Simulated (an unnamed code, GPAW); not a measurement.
# ethene-1,2-dithiol between two Pt chains: relaxation, then transmission at several levels, part 2 of 4

Aim: the conductance of ethene-1,2-dithiol between two Pt chains after relaxation, and whether geometry, basis or functional moves it most.

GPAW 26.7.0 and the unnamed code; unnamed-code plane waves; relaxation of the junction with the lead ends held; PAW set soft_1 (the session's first sound run).

So far. Step 2 (Relaxation): The relaxation lowered the energy of the cell by 2.00 eV.

### Step 3. Plane-wave reference (PBE)

Plane waves give the reference curve, free of the bias of atom-centred orbitals.

This step: unnamed-code plane waves; Landauer transmission by layers, zero bias; PAW set soft_1 (unnamed code).

Input file input.yaml:

```yaml
crystal:
  lattice:
    - [9.4269949408, 0.0, 0.0]
    - [0.0, 9.0, 0.0]
    - [0.0, 0.0, 42.8741879711]
  atoms:
    - { symbol: Pt, position: [0.5, 0.5, 0.0279888683] }
    - { symbol: Pt, position: [0.5, 0.5, 0.0839666049] }
    - { symbol: Pt, position: [0.5, 0.5, 0.1399443414] }
    - { symbol: Pt, position: [0.5, 0.5, 0.195922078] }
    - { symbol: Pt, position: [0.5, 0.5, 0.2518998146] }
    - { symbol: Pt, position: [0.5, 0.5, 0.3078775511] }
    - { symbol: Pt, position: [0.3970136188, 0.4973870004, 0.3590508444] }
    - { symbol: Pt, position: [0.4833703938, 0.5002036298, 0.4129927085] }
    - { symbol: S, position: [0.367105038, 0.4991128855, 0.456918328] }
    - { symbol: H, position: [0.6584858132, 0.5009337768, 0.4893466295] }
    - { symbol: C, position: [0.4323273815, 0.4992574506, 0.4941048088] }
    - { symbol: C, position: [0.5701108281, 0.5001813023, 0.5059675921] }
    - { symbol: H, position: [0.3440093376, 0.4984712733, 0.5107406772] }
    - { symbol: S, position: [0.6351101813, 0.5003459124, 0.54317274] }
    - { symbol: Pt, position: [0.5183320026, 0.4996125247, 0.5870338663] }
    - { symbol: Pt, position: [0.6039087627, 0.4989177836, 0.6410350685] }
    - { symbol: Pt, position: [0.5, 0.5, 0.6921224489] }
    - { symbol: Pt, position: [0.5, 0.5, 0.7481001854] }
    - { symbol: Pt, position: [0.5, 0.5, 0.804077922] }
    - { symbol: Pt, position: [0.5, 0.5, 0.8600556586] }
    - { symbol: Pt, position: [0.5, 0.5, 0.9160333951] }
    - { symbol: Pt, position: [0.5, 0.5, 0.9720111317] }
kpoints:
  mp_grid: { grid: [1, 1, 2] }
hamiltonian:
  xc: pbe
  pseudopotentials: { kind: paw, paw: { folder: soft_1 } }
scf:
  occupations: { method: fermi_dirac, width: 0.1 }
output:
  transmission:
    leads: [[0, 1]]
    e_range: [-2, 2]
    de: 0.025
    kmesh: [1, 1]
    reduced_basis: true
  write_potential: true
  write_density: true
  volumetric_format: npy
  elf: true
```

On the command line:

```bash
$ dft run input.yaml --threads 4 --pin off --max-ram 8192MiB --backend cpu --events-out ev --progress --plain --runs-dir out
```

Numbers of over 12 decimals in the logs are rounded to 6 here.

The log of the run:

```text
[...]
Crystal: 22 atoms, lattice volume = 3637.573 Å³
Basis set: ecut = 420 eV, 71007 PW (Γ)
Bands: 186, of which v1, the nominal top of the filled ones, is band 155 counted from 1 (154 counted from 0)
Symmetry: 1 space group operations
[...]
k-points: 2
[...]
SCF iter   1: F=—  HF=-202700.430676 eV  |F-HF|=—  |Δ(HF+E_count)|=         —  Δρ=2.90e-2  dr2=4.13e1  ethr=3.10e-3  ⟨swp⟩=7.5  Hψ=1694  notcnv=0  defer=7
[...]
SCF iter  12: F=-202692.408450 eV  HF=-202692.408450 eV  |F-HF|=5.30e-8  |Δ(HF+E_count)|=   1.23e-8  Δρ=1.11e-6  dr2=9.71e-8  ethr=3.23e-11  ⟨swp⟩=16.0  Hψ=1398  notcnv=0
SCF 1 converged in 12 iterations: F = -202692.408450 eV  dr2 = 9.71e-8
[...]
transmission: 53 of 318 steps passed
transmission: 106 of 318 steps passed
[...]
transmission: 318 of 318 steps passed
WARN: The output density's exchange-correlation potential varies sharply where the density is thin. Do not read a vacuum level from v_tot or v_xc, or from such a field of the output density. On a cell that repeats whose density bears no net charge and no dipole along the vacuum's axis use v_es (v_loc + v_h of the components); under efield.dipole_correction with no amplitude use v_es + v_field, which holds any externa [...]
SCF converged after 12 iterations
Free energy (F): -202692.408450 eV
[...]
Internal energy: -202691.381912 eV  (E = F + TS)
E sigma→0 (E₀):  -202691.895181 eV
Entropy (-TS):   -1.026537 eV (-46.661 meV/atom)
Fermi energy:    -3.842330 eV
[...]
--- Band table (eV) ---
  k-point 0: bands = [... 151 lower, -4.1124, -4.0431, -3.9200, -3.8966, -3.8570, -3.7051, -3.6786, -3.5844, ... 27 higher]
  k-point 1: bands = [... 151 lower, -4.1216, -3.9487, -3.9393, -3.8942, -3.8602, -3.7426, -3.7054, -3.5846, ... 27 higher]
--- Transmission ---
  basis      : 737 plane waves across, 53 finite elements along
  points     : 1, standing for a mesh of 1 x 1
  filling    : by the input's occupations and mesh, since the crystals that have channels conduct as metals do. If one of these is a semiconductor, that mesh has misplaced its level
  energies   : 161 from -2.000000 to 2.000000 eV about the Fermi level, 0.025000 eV apart; the leads are filled to 0.000000 eV, and channels, transmission and decay are at 0.000000 eV
  crystal 0  : Pt1, at the sites [0, 1], period 2.4000 Å, over 28.80 Å; its Hamiltonian steps by up to 3.7 meV
    offset         : up to 0.0000 Å between an atom of the period and one for which it stands
    filled         : 5.1 meV under the level at which it is neutral
    channels       : 4.000000e0 a spin
    conductance    : 3.6529e14 S/m² at 300 K; may be off by some 0.0 % by where its bands' edges are placed, 0.0 % from the distance to neutral
  junction   : crystal 0 to crystal 0, 0.70 to 41.17 Å
    transmission   : 1.525328e-1 a spin
    error estimate : 2.542494e-5 a spin from the reduction of the transverse basis, at the most 1.638279e-1 at -1.150000 eV
    conductance    : 1.4601e13 S/m² at 300 K (1.4597e13 on every other energy)
    error estimate : 0.0 % from the energy spacing and 0.0 % from band edges of the leads and from resonances (wavevectors taken as independent; lower de), 0.0 % from the reduction of the transverse basis, 2.9 % from the steps of its leads' Hamiltonians or their offsets (lay more layers), 2.0 % from the distance to neutral
    resistance     : 6.5753e-2 Ω µm² beyond half of each lead's own
```

Run time: 4.4 min. Hardware: 4 threads of Arm Neoverse V1, shared host; peak memory 5.9 GiB.

The column dr2 measures how far the density is from self-consistency, as an energy; F and HF (Harris–Foulkes) agree once it is small.

This step gave:

* free energy: -202692.4084 eV
* lead level: 0 eV from the Fermi level
* transmission at the Fermi level (one spin): 0.1525
* open channels of the lead at the Fermi level (one spin): 4
* step of the potential along the lead: 3.7 meV
* offset of the lead: 0 Å
* filling of the lead less its bulk value, in size: 5.1 meV
* conductance: 0.1599 G₀

One spin. Table of transmission, zone mean by energy, zero at the Fermi level:

energy (eV), transmission, zone mean and a bar:
```
   -2.000       1.09 #######################
   -1.800       1.04 #####################
   -1.600       0.91 ###################
   -1.400       0.80 ################
   -1.200       0.89 ##################
   -1.025       1.45 ##############################
   -1.000       1.43 ##############################
   -0.800       0.98 ####################
   -0.600       0.48 ##########
   -0.400       0.77 ################
   -0.325       1.07 ######################
   -0.200       0.54 ###########
    0.000       0.15 ###
    0.200       0.12 ##
    0.400       0.27 ######
    0.500       1.00 #####################
    0.600       0.17 ####
    0.800       0.02 
    1.000       0.01 
    1.200       0.00 
    1.400       0.00 
    1.600       0.00 
    1.800       0.00 
    2.000       0.00
```

One spin. Table of open channels, zone mean by energy, zero at the Fermi level:

| energy (eV) | open channels, zone mean |
| --- | --- |
| -2.000 | 3 |
| -1.900 | 3 |
| -1.800 | 3 |
| -1.700 | 3 |
| -1.600 | 4 |
| -1.500 | 4 |
| -1.400 | 6 |
| -1.300 | 6 |
| -1.200 | 6 |
| -1.100 | 6 |
| -1.000 | 6 |
| -0.900 | 6 |
| -0.800 | 6 |
| -0.700 | 6 |
| -0.600 | 6 |
| -0.500 | 6 |
| -0.400 | 4 |
| -0.300 | 4 |
| -0.200 | 4 |
| -0.100 | 4 |
| 0.000 | 4 |
| 0.100 | 4 |
| 0.200 | 4 |
| 0.300 | 4 |
| 0.400 | 3 |
| 0.500 | 3 |
| 0.600 | 3 |
| 0.700 | 3 |
| 0.800 | 1 |
| 0.900 | 1 |
| 1.000 | 1 |
| 1.100 | 1 |
| 1.200 | 1 |
| 1.300 | 1 |
| 1.400 | 1 |
| 1.500 | 1 |
| 1.600 | 1 |
| 1.700 | 1 |
| 1.800 | 1 |
| 1.900 | 1 |
| 2.000 | 1 |

Crystal 0, spin -, k parallel (0, 0); distinct values, listed up to 1.5 1/Å. Table of Im kz of the slowest decaying states by energy, zero at the Fermi level:

| energy (eV) | decay 1 (Å⁻¹) | decay 2 (Å⁻¹) | decay 3 (Å⁻¹) | decay 4 (Å⁻¹) |
| --- | --- | --- | --- | --- |
| -2.000 | 0.387 | 0.615 | 0.616 | 1.39 |
| -1.800 | 0.275 | 0.505 | 0.505 | 1.37 |
| -1.600 | 0.349 | 0.350 | 1.35 | 1.36 |
| -1.400 | 1.33 | 1.34 | 1.37 | 1.48 |
| -1.200 | 1.31 | 1.32 | 1.35 | 1.46 |
| -1.000 | 1.30 | 1.30 | 1.33 | 1.44 |
| -0.800 | 1.28 | 1.28 | 1.31 | 1.42 |
| -0.600 | 1.26 | 1.26 | 1.29 | 1.40 |
| -0.400 | 0.0887 | 0.0890 | 1.24 | 1.24 |
| -0.200 | 0.348 | 0.348 | 1.21 | 1.22 |
| 0.000 | 0.468 | 0.468 | 1.19 | 1.20 |
| 0.200 | 0.553 | 0.553 | 1.17 | 1.18 |
| 0.400 | 0.139 | 0.619 | 0.619 | 1.15 |
| 0.600 | 0.240 | 0.673 | 0.673 | 1.13 |
| 0.800 | 0.0148 | 0.0256 | 0.307 | 0.718 |
| 1.000 | 0.114 | 0.116 | 0.359 | 0.757 |
| 1.200 | 0.155 | 0.157 | 0.402 | 0.791 |
| 1.400 | 0.183 | 0.184 | 0.438 | 0.821 |
| 1.600 | 0.202 | 0.203 | 0.469 | 0.847 |
| 1.800 | 0.215 | 0.216 | 0.496 | 0.871 |
| 2.000 | 0.224 | 0.224 | 0.519 | 0.892 |

Crystal 0, spin -, k parallel (0, 0). The Re kz of states that move upwards by energy, zero at the Fermi level:

| energy (eV) | channel 1 (Å⁻¹) | channel 2 (Å⁻¹) | channel 3 (Å⁻¹) | channel 4 (Å⁻¹) | channel 5 (Å⁻¹) | channel 6 (Å⁻¹) |
| --- | --- | --- | --- | --- | --- | --- |
| -2.0000 | -0.641 | -0.640 | 0.727 | - | - | - |
| -1.7500 | -0.592 | -0.591 | 0.752 | - | - | - |
| -1.5000 | -0.544 | -0.543 | 0.196 | 0.779 | - | - |
| -1.2500 | -0.497 | -0.496 | 0.368 | 0.378 | 0.379 | 0.808 |
| -1.0000 | -0.451 | -0.450 | 0.483 | 0.611 | 0.611 | 0.839 |
| -0.7500 | -0.406 | -0.405 | 0.575 | 0.818 | 0.818 | 0.876 |
| -0.5000 | -0.360 | -0.359 | 0.651 | 0.922 | 1.07 | 1.07 |
| -0.2500 | -0.313 | -0.312 | 0.714 | 0.982 | - | - |
| 0.0000 | -0.264 | -0.263 | 0.765 | 1.06 | - | - |
| 0.2500 | -0.211 | -0.210 | 0.806 | 1.21 | - | - |
| 0.5000 | -0.150 | -0.148 | 0.840 | - | - | - |
| 0.7500 | -0.0572 | -0.0532 | 0.869 | - | - | - |
| 1.0000 | 0.895 | - | - | - | - | - |
| 1.2500 | 0.919 | - | - | - | - | - |
| 1.5000 | 0.942 | - | - | - | - | - |
| 1.7500 | 0.964 | - | - | - | - | - |
| 2.0000 | 0.985 | - | - | - | - | - |

The electrostatic potential energy of an electron (with the applied field's), less the Fermi level, planar mean oscillates, so the rows of the table below give means over windows of 2.23 Å about each position, cut where the curve ends. Its first 14 maxima inside the range that stand out by 2 % of the span (Å: eV): 2.4: 5.74, 4.8: 5.73, 7.1: 5.72, 9.5: 5.69, 12.1: 5.65, 14.3: 5.40, 16.5: 5.34, 18.8: 4.87, 20.4: 4.64, 22.5: 4.64, 24.1: 4.87, 26.3: 5.34, 28.6: 5.39, 30.8: 5.65. Its first 14 minima: 1.2: 3.92, 3.6: 3.92, 6.0: 3.92, 8.3: 3.89, 10.9: 3.87, 13.2: 3.80, 15.3: 3.71, 17.7: 3.51, 19.7: 3.99, 21.4: 3.45, 23.2: 3.99, 25.2: 3.51, 27.5: 3.71, 29.6: 3.80.

The electrostatic potential energy of an electron (with the applied field's), less the Fermi level, planar mean by z; means over each step:

z (Å), electrostatic potential energy of an electron (with the applied field's), less the Fermi level, planar mean (eV) and a bar from the least value:
```
     1.11       4.76 ############################
     3.34       4.77 ############################
     5.57       4.79 #############################
     7.80       4.80 ##############################
    10.03       4.82 ##############################
    12.26       4.80 #############################
    14.49       4.52 ###################
    16.72       4.48 ##################
    18.95       4.25 #########
    21.18       4.00 
    23.41       4.39 ##############
    25.64       4.39 ##############
    27.87       4.51 ###################
    30.10       4.69 #########################
    32.33       4.72 ###########################
    34.56       4.73 ###########################
    36.79       4.76 ############################
    39.02       4.77 ############################
    41.25       4.80 #############################
```

The valence density, planar mean oscillates, so the rows of the table below give means over windows of 2.38 Å about each position, cut where the curve ends. Its first 14 maxima inside the range that stand out by 2 % of the span (Å: e/Å³): 1.2: 0.189, 3.6: 0.188, 6.0: 0.188, 8.3: 0.186, 10.9: 0.186, 13.2: 0.188, 15.3: 0.186, 17.7: 0.189, 19.4: 0.0447, 21.4: 0.0814, 23.5: 0.0447, 25.2: 0.189, 27.5: 0.186, 29.6: 0.188. Its first 14 minima: 2.4: 0.0215, 4.8: 0.0215, 7.1: 0.0217, 9.5: 0.0219, 12.1: 0.0218, 14.3: 0.0272, 16.5: 0.0227, 18.8: 0.0346, 20.4: 0.0363, 22.5: 0.0362, 24.1: 0.0347, 26.3: 0.0226, 28.6: 0.0273, 30.8: 0.0218.

The valence density, planar mean by z; means over each step:

| z (Å) | valence density, planar mean (e/Å³) |
| --- | --- |
| 1.19 | 0.0890 |
| 3.57 | 0.0890 |
| 5.95 | 0.0890 |
| 8.33 | 0.0889 |
| 10.71 | 0.0890 |
| 13.09 | 0.0899 |
| 15.47 | 0.0906 |
| 17.85 | 0.0931 |
| 20.23 | 0.0486 |
| 22.61 | 0.0492 |
| 24.99 | 0.0933 |
| 27.37 | 0.0906 |
| 29.75 | 0.0900 |
| 32.13 | 0.0890 |
| 34.51 | 0.0889 |
| 36.89 | 0.0890 |
| 39.27 | 0.0890 |
| 41.65 | 0.0923 |

Electrostatic potential energy in the ca plane at fractional y = 0.497, with atoms of Pt and S and H and C within 0.2 Å of it. With pseudopotentials it is smooth inside the atoms' cores, unlike the true potential.

Values in eV, 13 rows by 16 columns, each cell a mean:
```
  2   2   2   1   1   1   1   2   2   2   2   2   2   2   2   2
  2   2   2   1   1   1   1   2   2   2   2   2   2   2   2   2
  2   2   1   1   1   1   1   1   1   2   1   1   1   2   2   2
  2   1   1   1  -4  -3  -8 -18  -1   1  -3 -12  -2   2   2   2
  1  -1   0   0 -14 -25 -29 -41  -9  -6 -21 -60 -17  -3   0  -1
 -4 -33 -12   0  -4 -52 -26 -28 -37 -48 -24 -60 -22 -44 -18 -30
-16 -64 -33  -6 -14 -32  -5  -3 -41 -56  -7 -12 -15 -63 -35 -49
-18 -41 -24 -40 -33 -41  -3   0  -9 -15   0   1  -3 -29 -12 -19
 -8  -2 -11 -42 -17 -21  -7   1   1   1   2   2   1   0   0   0
  0   1  -1  -8  -2  -2  -1   1   1   2   2   2   2   2   2   2
  2   2   2   1   1   1   1   1   2   2   2   2   2   2   2   2
  2   2   2   2   1   1   1   1   2   2   2   2   2   2   2   2
  2   2   2   2   1   1   1   2   2   2   2   2   2   2   2   2
```
Columns run along c (16.0 Å, from fractional 0.38 to 0.75 of the cell; values clipped at the 3rd and 97th percentile), rows up along a (9.4 Å). Atoms in or near the plane, at fractional coordinates: Pt at (0.41, 0.48), S at (0.46, 0.37), H at (0.49, 0.66), C at (0.49, 0.43), C at (0.51, 0.57), H at (0.51, 0.34), S at (0.54, 0.64), Pt at (0.59, 0.52), Pt at (0.64, 0.60), Pt at (0.69, 0.50), Pt at (0.75, 0.50).

ELF in the ca plane at fractional y = 0.497, with atoms of Pt and S and H and C within 0.2 Å of it. It is the smooth field of the valence electrons, not physical close to the nuclei.

Ten even steps from '0' (0.00 × 1e-1) to '9' (9.99 × 1e-1), each cell a mean:
```
00000000000000000000000000000000000000000000
00000000000000000000000000000011000000000000
00000000000000000000000000001233100000000000
00000000000000000000000000002566410000000111
00000000000000000000001310003788620000001121
00000000000000000000006873004899841000012222
00111100000000111000018998315899851111112333
11222110000001222100019999635656752233213554
12333210001112332210007999767400563333324555
22443211222112343211002686258734753554324565
24555222333312554321100254147767734555334555
35555323333423555423422378864345435665334444
34555334554334565436756645751012224555224333
34554334555334455358658821562001123453112322
33333335565323444365017757998300112333111111
22332224555223332364226558999600012232100000
11211113443211221268987326999710001111100000
00000012232210000269998302799500000010000000
00000011222100000158987200155200000000000000
00000001111100000036775100000000000000000000
00000000000000000013443100000000000000000000
00000000000000000001221000000000000000000000
00000000000000000000000000000000000000000000
00000000000000000000000000000000000000000000
```
Columns run along c (16.0 Å, from fractional 0.29 to 0.66 of the cell), rows up along a (9.4 Å). Atoms in or near the plane, at fractional coordinates: Pt at (0.31, 0.50), Pt at (0.36, 0.40), Pt at (0.41, 0.48), S at (0.46, 0.37), H at (0.49, 0.66), C at (0.49, 0.43), C at (0.51, 0.57), H at (0.51, 0.34), S at (0.54, 0.64), Pt at (0.59, 0.52), Pt at (0.64, 0.60).

Valence density in the ca plane at fractional y = 0.497, with atoms of Pt and S and H and C within 0.2 Å of it. It is the smooth field of the valence electrons, not physical close to the nuclei.

Ten steps, logarithmic in the rise over the least value, from '0' (0 e/Å³) to '9' (11 e/Å³), each cell a mean:
```
00000000000000000000000000000000000000000000
00000000000000000000000000000000000000000000
00000000000000000000000000000000000000000000
00000000000000000000000000000000000000000000
00000000000000000000000000001000000000000000
00000000000000000000000000122210000000111100
00000000000000000000012211244432100001233321
00000000000000000000135433455543211112577642
22110000000111110000146554553454333324799863
55421000001234321000135666554554577544799964
88742111112578642100124665444445899854688854
99853344333799963221235664322335899853455544
99854677644799964433456653111124788742222223
77545899854688755555556653100012465421111112
43335899853355445434555654200001222210000001
11124788742222234444444465200000010000000000
00012455421111123455322233100000000000000000
00001122110000012333210011000000000000000000
00000000000000000111100000000000000000000000
00000000000000000000000000000000000000000000
00000000000000000000000000000000000000000000
00000000000000000000000000000000000000000000
00000000000000000000000000000000000000000000
00000000000000000000000000000000000000000000
```
Columns run along c (16.0 Å, from fractional 0.31 to 0.68 of the cell), rows up along a (9.4 Å). Atoms in or near the plane, at fractional coordinates: Pt at (0.31, 0.50), Pt at (0.36, 0.40), Pt at (0.41, 0.48), S at (0.46, 0.37), H at (0.49, 0.66), C at (0.49, 0.43), C at (0.51, 0.57), H at (0.51, 0.34), S at (0.54, 0.64), Pt at (0.59, 0.52), Pt at (0.64, 0.60).

T at the Fermi level is 0.153 of 4 open channels a spin, without spin-orbit coupling, which is large for these atoms.

(Part 2 of 4 ends here.)

[Logs are printed without paths, hosts, clocks, repeated set-up lines and the standing remarks that a program may print on its own settings, such as how far it seeks lower states.]

[Hosts, paths, dates, database ids (printed as entryN), source tags and the programs' standing remarks are cut or masked in the printed files.]
